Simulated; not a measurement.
# Transmission past a defect: W wire along [110], 5 atoms a period, Au in place of one W, part 2 of 2

Aim: how much does this defect scatter, and at which energies?

DFT PBE, plane waves, PAW; relaxation of a wire's period (the session's first sound run).

So far. Step 3 (Bands of the perfect wire): At the computed energy nearest the Fermi level there are 3 channels a spin, and the thermal average gives 1.91 G₀. Step 4 (Relaxation of the scattering region): The largest force component on a free atom ends at 0.027 eV/Å, under the limit of 0.06. Au ends nearest to W at 2.71 Å and W at 2.71 Å. 12 atoms of the wire itself, hydrogen apart, moved by over 0.45 Å, up to 1.54 Å.

### 5. Transmission between the leads

This step: DFT PBE, plane waves, PAW; transmission of a junction in a wire.

The cell is now read as a scatterer between two semi-infinite leads, named by two sites one period apart. The scattering states in its self-consistent potential are matched to the leads' states at each energy. One point across is taken, as for a wire in vacuum.

Input file input.yaml:

```yaml
crystal:
  lattice:
    - [9.97, 0.0, 0.0]
    - [0.0, 9.042, 0.0]
    - [0.0, 0.0, 29.6382369545]
  atoms:
    - { symbol: W, position: [0.450002829, 0.419408874, 0.0] }
    - { symbol: W, position: [0.689473792, 0.482532143, 0.0] }
    - { symbol: W, position: [0.349677814, 0.517040271, 0.071428571] }
    - { symbol: W, position: [0.578456359, 0.611020908, 0.071428571] }
    - { symbol: W, position: [0.591366136, 0.345916517, 0.071428571] }
    - { symbol: W, position: [0.450002829, 0.419408874, 0.142857143] }
    - { symbol: W, position: [0.689473792, 0.482532143, 0.142857143] }
    - { symbol: W, position: [0.349677814, 0.517040271, 0.214285714] }
[... 23 atom lines left out ...]
    - { symbol: W, position: [0.689473792, 0.482532143, 0.857142857] }
    - { symbol: W, position: [0.349677814, 0.517040271, 0.928571429] }
    - { symbol: W, position: [0.578456359, 0.611020908, 0.928571429] }
    - { symbol: W, position: [0.591366136, 0.345916517, 0.928571429] }
kpoints:
  mp_grid: { grid: [1, 1, 3] }
scf:
  occupations: { method: fermi_dirac, width: 0.05 }
hamiltonian:
  xc: pbe
output:
  transmission:
    e_range: [-1.26, 1.26]
    de: 0.035
    kmesh: [1, 1]
    reduced_basis: true
    leads: [[30, 0]]
  dos: { projected: true, e_range: [-4, 3] }
  write_potential: true
  write_density: true
  volumetric_format: npy
  elf: true
basis:
  ecutwfc: "350 eV"
```

The run is started by

```
$ dft run input.yaml --threads 4 --pin off --max-ram 16384MiB --backend cpu --events-out ev --progress --plain --runs-dir out
```

Wall time 8.8 min (4 threads of Arm Neoverse V1, shared host); peak memory 4.7 GiB; 27 min of CPU time.

Numbers from this step:

| Property | Result |
| --- | --- |
| energy at zero smearing | -366135.9745 eV |
| transmission at the energy nearest the Fermi level, one spin | 0.8507 |
| step of the lead's Hamiltonian | 122.4 meV |
| conductance of the junction | 0.3521 G₀ |

Table of transmission, one spin by energy, zero at the Fermi level:

energy (eV), transmission, one spin and a bar:
```
    -1.26       0.15 ####
    -1.16       0.25 ######
    -1.01       0.00 
    -0.91       0.18 #####
    -0.81       1.14 ##############################
    -0.77       0.94 #########################
    -0.67       0.00 
    -0.53       0.00 
    -0.42       0.00 
    -0.32       0.52 ##############
    -0.24       0.97 #########################
    -0.17       0.42 ###########
    -0.07       0.09 ##
     0.00       0.85 ######################
     0.07       0.06 ##
     0.10       0.91 ########################
     0.17       0.65 #################
     0.32       0.64 #################
     0.42       0.23 ######
     0.53       0.31 ########
     0.67       0.34 #########
     0.77       0.04 #
     0.91       0.59 ################
     1.01       1.09 #############################
     1.16       1.01 ##########################
     1.26       0.49 #############
```

Table of open channels of the lead, one spin by energy, zero at the Fermi level:

energy (eV), open channels of the lead, one spin and a bar:
```
    -1.26       2.00 ###############
    -1.19       2.00 ###############
    -1.12       3.00 ######################
    -1.05       1.00 ########
    -0.98       1.00 ########
    -0.91       1.00 ########
    -0.84       3.00 ######################
    -0.77       3.00 ######################
    -0.70       3.00 ######################
    -0.63       0.00 
    -0.59       0.00 
    -0.53       0.00 
    -0.46       0.00 
    -0.39       2.00 ###############
    -0.32       2.00 ###############
    -0.24       4.00 ##############################
    -0.17       4.00 ##############################
    -0.10       4.00 ##############################
    -0.04       2.00 ###############
     0.00       3.00 ######################
     0.04       1.00 ########
     0.10       1.00 ########
     0.17       2.00 ###############
     0.24       2.00 ###############
     0.32       2.00 ###############
     0.39       2.00 ###############
     0.46       0.00 
     0.53       2.00 ###############
     0.59       1.00 ########
     0.63       1.00 ########
     0.70       2.00 ###############
     0.77       1.00 ########
     0.84       2.00 ###############
     0.91       1.00 ########
     0.98       1.00 ########
     1.05       2.00 ###############
     1.12       2.00 ###############
     1.19       0.00 
     1.26       2.00 ###############
```

Projected DOS an atom over height of the atomic layer and energy from the Fermi level. Layers: W2 W3 W2 W3 W2 W W2 W2 W2Au W2 W2 W W2 W3 W2 W3 (hydrogen named only where alone); broadened by a Gaussian of 0.15 eV, since few k-points sample the long cell.

Values in states/eV, 22 rows by 16 columns, each cell a mean:
```
1.07 1.40 1.13 1.82 1.19 1.72 1.89 1.39 1.28 1.58 1.78 1.73 1.45 1.53 1.29 1.32
1.15 1.38 1.02 1.60 1.17 1.90 1.90 1.48 1.50 1.45 1.73 1.48 1.11 1.69 1.13 1.46
1.24 1.61 1.32 1.74 1.27 1.68 1.75 1.44 0.97 1.34 1.62 1.65 1.32 1.81 1.27 1.67
1.12 1.68 1.41 1.75 1.19 1.70 1.40 1.04 0.69 1.05 1.41 1.69 1.23 1.45 1.07 1.65
0.64 1.03 0.93 1.41 1.21 1.40 1.37 1.23 0.82 1.12 1.45 1.61 1.25 1.31 0.69 0.95
1.06 1.13 0.98 1.28 1.14 1.26 1.17 1.00 0.72 0.90 1.09 1.19 1.25 1.20 0.94 1.05
1.41 1.58 1.12 1.31 0.93 0.86 0.93 0.70 0.60 0.67 0.86 0.70 1.23 1.28 1.30 1.70
1.04 1.37 1.02 1.10 0.87 0.59 0.68 0.53 0.43 0.56 0.79 0.51 1.20 1.19 1.18 1.37
0.65 0.66 0.72 0.78 0.88 0.64 0.55 0.64 0.56 0.62 0.60 0.64 0.92 0.73 0.73 0.61
0.86 0.61 0.89 0.73 1.12 0.66 0.79 1.13 0.86 1.11 0.92 0.85 1.39 0.77 0.95 0.56
1.36 0.76 1.27 0.87 1.47 0.56 0.80 1.06 0.55 1.05 0.90 0.72 1.60 0.86 1.43 0.80
1.99 1.23 1.64 1.06 1.64 0.70 0.81 0.92 0.67 0.96 0.89 0.78 1.52 0.97 1.71 1.28
1.89 1.61 1.84 1.36 1.54 0.98 1.18 1.24 0.96 1.20 1.34 0.96 1.78 1.34 1.77 1.64
1.01 1.26 1.27 1.38 1.40 1.07 1.48 1.29 0.92 1.34 1.49 0.89 1.48 1.30 1.03 1.30
0.68 1.23 0.79 1.30 1.15 0.99 1.71 1.27 1.30 1.32 1.61 0.87 1.10 1.31 0.73 1.19
0.87 1.66 1.03 1.85 1.68 1.88 2.27 1.81 1.93 1.82 2.23 1.77 1.33 1.81 1.09 1.60
1.39 1.75 1.28 1.90 1.68 2.16 1.99 1.78 1.98 1.75 1.77 2.03 1.30 1.95 1.39 1.79
1.74 1.68 1.59 1.55 1.47 1.56 1.72 1.47 1.65 1.46 1.69 1.80 1.26 1.62 1.56 1.68
1.04 0.99 1.05 0.97 1.08 1.32 1.40 1.41 1.89 1.46 1.36 1.45 0.95 1.00 1.02 0.95
0.95 0.88 0.95 1.02 0.97 1.41 1.23 1.31 2.74 1.32 1.13 1.29 0.79 0.85 0.90 0.87
1.07 0.92 1.24 1.12 1.06 1.31 0.89 0.79 2.87 0.78 0.86 1.23 0.94 0.99 1.16 0.93
1.34 1.13 1.54 1.04 1.02 1.43 0.89 1.00 3.49 0.99 1.00 1.59 1.16 1.15 1.49 1.07
```
Columns: height of the atomic layer (Å) from 0 to 27.5 (not evenly spaced); rows upwards: energy from the Fermi level (eV) from -3.98 to 1.47.

Electrostatic potential energy in the cb plane at fractional x = 0.516, with atoms of W and Au within 0.2 Å of it. With pseudopotentials it is smooth inside the atoms' cores, unlike the true potential.

Ten even steps from '0' (-44 eV) to '9' (6 eV), each cell a mean:
```
99999999999999999999997424799999999999999999
99999999999999999999999888999999999999999999
99999999999999999999999999999999999999999999
99999999999999999999999999999999999999999999
99999999999999999999999999999999999999999999
98999999999999999999999999999999999999999999
77789999999999999999999999999999999999999999
43579999999999999999999999999999989999999999
10268999999998878899999989999998878899999999
10268999999998656899999888899998656799999999
33478877789987435789998777899997534789999999
77788742468987435799998767899997534789987778
88888610158988667899998777899998766889974236
76788621268988778887778888887888877889863014
43578865578887788863136888742368887788874125
21478988888777788720003787300027887777886567
43579999998766788710002787200016887767888888
76789999998767899730003787300027898777899999
88899999999888999863236888631258999888999999
99999999999999999987778878876789999999999999
99999999999999999999887424788999999999999999
99999999999999999999984000489999999999999999
99999999999999999999972000279999999999999999
99999999999999999999983000489999999999999999
```
Columns run along c (16.0 Å, from fractional 0.21 to 0.75 of the cell; values clipped at the 3rd and 97th percentile), rows up along b (9.0 Å). Atoms in or near the plane, at fractional coordinates: W at (0.45, 0.30), Au at (0.50, 0.05), W at (0.55, 0.30).

Valence density in the cb plane at fractional x = 0.516, with atoms of W and Au within 0.2 Å of it. It is the smooth field of the valence electrons, not physical close to the nuclei.

Values in units of 1e0 e/Å³, 13 rows by 16 columns, each cell a mean:
```
0.0 0.0 0.0 0.0 0.0 0.0 0.0 0.1 1.0 0.7 0.0 0.0 0.0 0.0 0.0 0.0
0.0 0.0 0.0 0.0 0.0 0.0 0.0 0.0 0.1 0.1 0.0 0.0 0.0 0.0 0.0 0.0
0.0 0.0 0.0 0.0 0.0 0.0 0.0 0.0 0.0 0.0 0.0 0.0 0.0 0.0 0.0 0.0
0.3 0.1 0.0 0.0 0.0 0.0 0.0 0.0 0.0 0.0 0.0 0.0 0.0 0.0 0.0 0.0
2.2 0.4 0.1 0.1 0.1 0.2 0.1 0.1 0.2 0.1 0.1 0.1 0.2 0.1 0.0 0.1
1.9 0.5 0.4 0.2 0.2 0.9 0.3 0.1 0.4 0.4 0.1 0.4 0.9 0.2 0.1 0.2
0.5 0.4 1.9 0.8 0.3 1.0 0.4 0.2 0.6 0.6 0.2 0.5 0.9 0.2 0.5 0.9
0.8 0.4 1.5 0.8 0.4 0.6 0.4 0.9 0.5 0.6 0.8 0.4 0.6 0.4 1.1 1.9
1.6 0.4 0.3 0.3 0.7 0.6 1.3 4.4 0.9 1.4 4.2 0.9 0.6 0.6 0.5 0.7
0.4 0.1 0.1 0.2 0.5 0.4 1.1 4.0 0.8 1.3 4.1 0.7 0.4 0.4 0.2 0.1
0.1 0.0 0.0 0.1 0.1 0.1 0.2 0.6 0.5 0.5 0.6 0.2 0.1 0.1 0.1 0.0
0.0 0.0 0.0 0.0 0.0 0.0 0.0 0.3 4.4 3.1 0.2 0.0 0.0 0.0 0.0 0.0
0.0 0.0 0.0 0.0 0.0 0.0 0.0 0.2 6.6 4.6 0.1 0.0 0.0 0.0 0.0 0.0
```
Columns run along c (16.0 Å, from fractional 0.21 to 0.75 of the cell), rows up along b (9.0 Å). Atoms in or near the plane, at fractional coordinates: W at (0.45, 0.30), Au at (0.50, 0.05), W at (0.55, 0.30).

ELF in the cb plane at fractional x = 0.516, with atoms of W and Au within 0.2 Å of it. It is the smooth field of the valence electrons, not physical close to the nuclei.

Values, 13 rows by 16 columns, each cell a mean:
```
0.02 0.01 0.00 0.00 0.00 0.00 0.03 0.15 0.34 0.30 0.13 0.02 0.00 0.00 0.00 0.00
0.18 0.07 0.02 0.01 0.00 0.00 0.01 0.07 0.15 0.14 0.05 0.01 0.00 0.00 0.00 0.02
0.27 0.12 0.09 0.11 0.06 0.06 0.08 0.07 0.08 0.07 0.08 0.09 0.05 0.03 0.04 0.06
0.24 0.14 0.23 0.29 0.16 0.15 0.21 0.22 0.25 0.25 0.22 0.20 0.12 0.11 0.14 0.12
0.55 0.27 0.37 0.43 0.25 0.19 0.19 0.30 0.35 0.36 0.30 0.19 0.19 0.21 0.32 0.28
0.47 0.30 0.31 0.33 0.27 0.36 0.16 0.30 0.39 0.40 0.29 0.19 0.37 0.25 0.39 0.39
0.37 0.30 0.46 0.30 0.30 0.40 0.32 0.34 0.44 0.44 0.33 0.33 0.38 0.31 0.27 0.34
0.29 0.31 0.41 0.31 0.43 0.42 0.36 0.32 0.42 0.41 0.29 0.39 0.42 0.42 0.35 0.47
0.52 0.38 0.30 0.34 0.39 0.41 0.41 0.52 0.39 0.41 0.53 0.38 0.41 0.37 0.31 0.32
0.20 0.22 0.34 0.31 0.28 0.47 0.39 0.56 0.33 0.38 0.55 0.39 0.47 0.26 0.37 0.41
0.14 0.12 0.23 0.24 0.21 0.41 0.23 0.28 0.34 0.33 0.27 0.29 0.41 0.22 0.35 0.41
0.12 0.06 0.11 0.17 0.19 0.22 0.14 0.32 0.51 0.47 0.27 0.16 0.22 0.18 0.21 0.22
0.02 0.01 0.02 0.05 0.07 0.05 0.06 0.26 0.57 0.51 0.22 0.05 0.06 0.06 0.05 0.04
```
Columns run along c (16.0 Å, from fractional 0.21 to 0.75 of the cell), rows up along b (9.0 Å). Atoms in or near the plane, at fractional coordinates: W at (0.45, 0.30), Au at (0.50, 0.05), W at (0.55, 0.30).

By hand: the program gives 3.0261 × 10^13 S/m² over the cell's cross-section of 90.15 Å² = 9.015 × 10^-19 m², so one cell conducts 2.728 × 10^-5 S. Divided by G0 = 2e²/h = 7.748 × 10^-5 S this is 0.352 G0, a resistance of 36.7 kΩ.

The conductance is 0.352 G₀, with 3 channels a spin open in the lead; the transmission at the nearest energy alone would give 0.851 G₀, so T(E) varies within the thermal window. The lead's Hamiltonian steps by 122.4 meV, which the program calls too much for a lead. The largest term of the program's error estimate is 461 %.

### 6. Results

- conductance of the perfect wire: 1.91 G₀
- conductance, Au in place of one W: 0.352 G₀ (one error term of 461 %, so a rough value at best)

What this shows: Summed over the computed window, 21 % of the lead's open channels pass the defect; the conductance at 300 K is 0.352 G₀. With Au in place of one W, 18 % of the conductance of that run's own lead (1.91 G₀) is left, so it blocks most of the current. A plain interpolation of the computed T(E) gives 0.388 G₀ for that run; the program's 0.352 G₀ comes from its own average, which also places band edges between the computed energies. Transport is coherent and elastic here: the atoms are frozen, so scattering by vibrations plays no part. With Au in place of one W several atoms of the wire itself moved far in the relaxation, so the changed stretch between the held leads may scatter as well as the defect. The free region is short: held atoms still bear up to 1.4 eV/Å after a relaxation. Spin-orbit coupling is left out, which matters for the bands of heavy atoms. In 1 run the program finds the step of the lead's Hamiltonian too large, so longer leads may change the transmission. One term of the program's error estimate for a conductance, of a junction or of the perfect wire, reaches 461 % in this session. A junction with open d shells ran without spin, after the few moments seeded in its relaxation died away; moments on all d atoms were not tried. A cutoff under the files' recommended one was taken to save time; its effect on T(E) was not tested here. A cell with an odd number of electrons ran without spin; a level of the scatterer near the Fermi level could split if spin were allowed. The program marked the mesh across the current as unconverged: one point across may be too few, as where atoms come near their images or a face has no vacuum.

[Logs are printed without paths, hosts, clocks, repeated set-up lines and the standing remarks that a program may print on its own settings, such as how far it seeks lower states.]

[Hosts, paths, dates, database ids (printed as entryN), source tags and the programs' standing remarks are cut or masked in the printed files.]
